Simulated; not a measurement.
Consider SnCl2 monolayer (1T).

The cell holds 3 atoms: 1 Sn and 2 Cl. Cell: a = 4.297 Å, b = 4.297 Å, c = 29.200 Å, α = 90.0°, β = 90.0°, γ = 120.0°. Vacuum lies along c.

```xyz
3
Lattice="4.2967 0.0000 0.0000 -2.1484 3.7211 0.0000 0.0000 0.0000 29.2000" Properties=species:S:1:pos:R:3
Sn    0.0000    0.0000   10.0000
Cl    0.0000    2.4807   11.4873
Cl    2.1484    1.2404    8.5127
```

Level of theory: DFT PBE, scalar-relativistic, plane waves, PAW. Run with cutoff 420 eV, 9×9×1 k-mesh, fixed occupations. Values taken over the cell's volume include its vacuum. Dielectric tensors refer to the cell with its vacuum. Spin-orbit coupling is left out, which can matter for the heavy elements here. The starting cell was built on a prototype and not taken from a measurement.

Question: Give the Born charge (rows field, columns displacement) at this level of theory.

Neutrality makes the Born charges add up to zero. The most electronegative element, Cl, alone carries negative charge. Symmetry leaves 2 kinds of site among the 3 atoms, and equivalent atoms share their principal values. Mean Born charge (rows field, columns displacement): Sn1 2.94, Cl2 -1.47 e.

Born charge (rows field, columns displacement) (e), principal values of the symmetric part by kind of site:

| atom | atoms with these values | low | middle | high | mean |
| --- | --- | --- | --- | --- | --- |
| Sn1 | 1 | 0.52 | 4.16 | 4.16 | 2.94 |
| Cl2 | 2 | -2.08 | -2.08 | -0.26 | -1.47 |

In full for Cl2:

```
-2.08  0.00  0.00
 0.00 -2.08  0.00
 0.00  0.00 -0.26
```

Measured cost: 2.2 min on 8 threads of Arm Neoverse V2, shared host (DFPT phonons and Raman tensors, PBE, SnCl2, 3 atoms, k-mesh 9×9×1, cutoff 420 eV).

[Logs are printed without paths, hosts, clocks, repeated set-up lines and the standing remarks that a program may print on its own settings, such as how far it seeks lower states.]

[Hosts, paths, dates, database ids (printed as entryN), source tags and the programs' standing remarks are cut or masked in the printed files.]
